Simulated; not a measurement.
# What TaO2 monolayer (1T) distorts into, part 2 of 2

Which phase does TaO2 monolayer (1T) fall into along its unstable mode, and how much energy does it gain?

DFT PBE, scalar-relativistic, plane waves, PAW.

So far. Step 4 (The mode frozen in, largest atomic shift 0.14 Å): The energy, extrapolated to zero smearing, is -13.99 meV/atom against the undistorted cell. Step 5 (Energy along the mode, all amplitudes (two of the runs …): The lowest of the steps tried is at 0.14 Å, 14.0 meV/atom below the parent; the bottom of the well need not coincide with a step.

## Step 7: The new phase in its own primitive cell

The relaxed structure is symmetrised, reduced to its primitive cell and relaxed tightly, as its phonons need.

File input.yaml:

```yaml
crystal:
  lattice:
    - [3.0747099676, 0.0, 0.0]
    - [1.5373549838, 7.8544491098, 0.0]
    - [0.0, 0.0, 28.308]
  atoms:
    - { symbol: Ta, position: [0.3241321693, 0.3517356613, 0.351035343] }
    - { symbol: Ta, position: [0.6666666667, 0.6666666667, 0.3532570299] }
    - { symbol: Ta, position: [0.009201164, -0.018402328, 0.3554787169] }
    - { symbol: O, position: [0.8859516408, 0.2280967184, 0.3860124241] }
    - { symbol: O, position: [0.2220418853, 0.5559162295, 0.3945349335] }
    - { symbol: O, position: [0.5505353896, 0.8989292209, 0.3962239748] }
    - { symbol: O, position: [0.4473816925, 0.1052366149, 0.3205016358] }
    - { symbol: O, position: [0.7827979438, 0.4344041125, 0.310290085] }
    - { symbol: O, position: [0.1112914481, 0.7774171038, 0.3119791263] }
  periodic: [true, true, false]
kpoints:
  mp_grid: { grid: [12, 12, 1] }
hamiltonian:
  xc: pbe
scf:
  occupations: { method: methfessel_paxton, width: 0.15 }
output:
  forces: true
  stress: true
  eigenvalues: true
relax:
  adjacent_minimum: "off"
  f_tol: 0.001
  max_steps: 60
  cell: { stress_2d_tol: 0.002 }
```

Command:

```sh
$ dft run input.yaml --threads 8 --pin off --max-ram 14336MiB --backend cpu --events-out ev --progress --plain --runs-dir out
```

Run time: 77 s. Hardware: 8 threads of Arm Neoverse V2, shared host; peak memory 2.4 GiB; 10 min of CPU time.

Little changed from the start: no atom moved by 0.005 Å and no cell edge by 0.1 %.

The largest force component left is 0.35 meV/Å, within the tolerances set.

## Step 8: Modes of the new phase, k-mesh 12×12×1

A relaxed structure may still be a saddle point, so its zone-centre modes are computed. No field response is asked, since the mesh shows no gap.

File input.yaml:

```yaml
crystal:
  lattice:
    - [3.0747541179, 0.0, 0.0]
    - [1.537377059, 7.8541450152, 0.0]
    - [0.0, 0.0, 28.308]
  atoms:
    - { symbol: Ta, position: [0.3241319982, 0.3517360036, 0.3510349028] }
    - { symbol: Ta, position: [0.6666666667, 0.6666666667, 0.3532570299] }
    - { symbol: Ta, position: [0.0092013351, -0.0184026703, 0.3554791571] }
    - { symbol: O, position: [0.8859502782, 0.2280994436, 0.3860143955] }
    - { symbol: O, position: [0.2220362727, 0.5559274547, 0.3945367248] }
    - { symbol: O, position: [0.550538049, 0.898923902, 0.3962218255] }
    - { symbol: O, position: [0.4473830552, 0.1052338897, 0.3204996643] }
    - { symbol: O, position: [0.7827952843, 0.4344094313, 0.3102922343] }
    - { symbol: O, position: [0.1112970607, 0.7774058786, 0.3119773351] }
  periodic: [true, true, false]
kpoints:
  mp_grid: { grid: [12, 12, 1] }
hamiltonian:
  xc: pbe
scf:
  occupations: { method: methfessel_paxton, width: 0.15 }
output:
  eigenvalues: true
phonons:
  method: dfpt
```

It took 20 min on 8 threads; peak memory 7 GiB.

Numbers from this step:

* sum-rule residual before enforcement: 3.97e-5 eV/Å²
* point group: 2/m
* highest optical mode at the zone centre (no LO-TO term): 602.5 cm⁻¹
* lowest optical zone-centre mode: -240.6 cm⁻¹

Patterns of degenerate modes are one choice out of their space. Modes at Γ, with each element's share of the kinetic energy (negative means imaginary):

```
mode  frequency (cm⁻¹)  symmetry  Ta %  O %
   1            -240.6        Bu    68   32
   2             -24.1        Bg    92    8
   3               0.0  acoustic    85   15
   4               0.0  acoustic    85   15
   5               0.0  acoustic    85   15
   6              66.2        Ag    90   10
   7              86.2        Bu    89   11
   8             115.4        Au    91    9
   9             194.2        Ag    88   12
  10             274.1        Bg     2   98
  11             304.9        Bu    23   77
  12             307.4        Au    11   89
  13             336.1        Bu    17   83
  14             343.0        Au    10   90
  15             376.1        Bg     6   94
  16             391.8        Bu     9   91
  17             395.2        Ag     2   98
  18             404.8        Ag     2   98
  19             458.9        Au     3   97
  20             473.7        Ag     7   93
  21             478.8        Bg     1   99
  22             496.6        Ag     6   94
  23             521.6        Bu     2   98
  24             560.3        Bu     8   92
  25             566.4        Ag     3   97
  26             598.7        Ag     2   98
  27             602.5        Bu    14   86
```

Displacements in mode 1 (-240.6 cm⁻¹), the largest set to 1:
```
Ta1  0.00 -0.31 -0.04
Ta2  0.00  0.66  0.07
Ta3  0.00 -0.31 -0.04
O4   0.00  0.41  0.05
O5   0.00 -1.00 -0.40
O6   0.00  0.40  0.45
O7   0.00  0.41  0.05
O8   0.00  0.40  0.45
O9   0.00 -1.00 -0.40
```

Displacements in mode 12 (307.4 cm⁻¹), the largest set to 1:
```
Ta1 -0.09  0.00  0.00
Ta2 -0.09  0.00  0.00
Ta3 -0.09  0.00  0.00
O4   1.00  0.00  0.00
O5   0.20  0.00  0.00
O6   0.33  0.00  0.00
O7   1.00  0.00  0.00
O8   0.33  0.00  0.00
O9   0.20  0.00  0.00
```

Before it was imposed, the acoustic sum rule was missed by 4.0e-5 eV/Å². Small misses are needed for a sound result but don't prove that mesh and cutoff are converged. The lowest optical mode is imaginary, 240.6i cm⁻¹, so the energy falls along it.

## Step 9: What came out

| Property | Result |
| --- | --- |
| unstable mode of the parent | q = (0, 0.333, 0), 319i cm⁻¹ |
| depth at the lowest point sampled | 14.0 meV/atom |
| largest atomic shift at that point | 0.14 Å |
| space group reached (within 0.01 Å) | C2/m |
| energy gained over the parent (first relaxation, on the mesh of the frozen mode) | 44.8 meV/atom |
| area per atom, phase reached | 2.68 Å² |
| lowest optical zone-centre mode, phase reached | -241 cm⁻¹ |
| highest optical mode at the zone centre (no LO-TO term), phase reached | 603 cm⁻¹ |

**Reading.** Along this mode the structure falls into C2/m, 44.8 meV/atom below the parent. At the parent's cell the well is 13.99 meV/atom deep on the steps tried, with its lowest point at a shift of 0.14 Å. Relaxing atoms and cell changes the gain by +30.85 meV/atom against the lowest step (energies at zero smearing). Most of the total comes from this relaxation. The new phase still has an imaginary mode at the zone centre of its cell, so it is a saddle point on the way to a lower structure. Of the 2 patterns followed to their end from this parent, this one reaches the lowest energy. Each path keeps the symmetry of its pattern, so a lower phase may lie along a pattern not tried. With no gap, or one that is small against the smearing, the frequencies hang on the k mesh and the smearing, most of all near Kohn anomalies. The phonon runs are without spin polarisation, although the cell has an odd electron count. In a sheet or slab the interpolated bending branch near Γ is rough, since the rotational sum rule isn't imposed. Spin-orbit coupling is left out, which can matter for the heavy elements here. A phonon run warned that its eigensolver left some bands unconverged in a pass. The starting cell was built on a prototype and not taken from a measurement.

[Logs are printed without paths, hosts, clocks, repeated set-up lines and the standing remarks that a program may print on its own settings, such as how far it seeks lower states.]

[Hosts, paths, dates, database ids (printed as entryN), source tags and the programs' standing remarks are cut or masked in the printed files.]
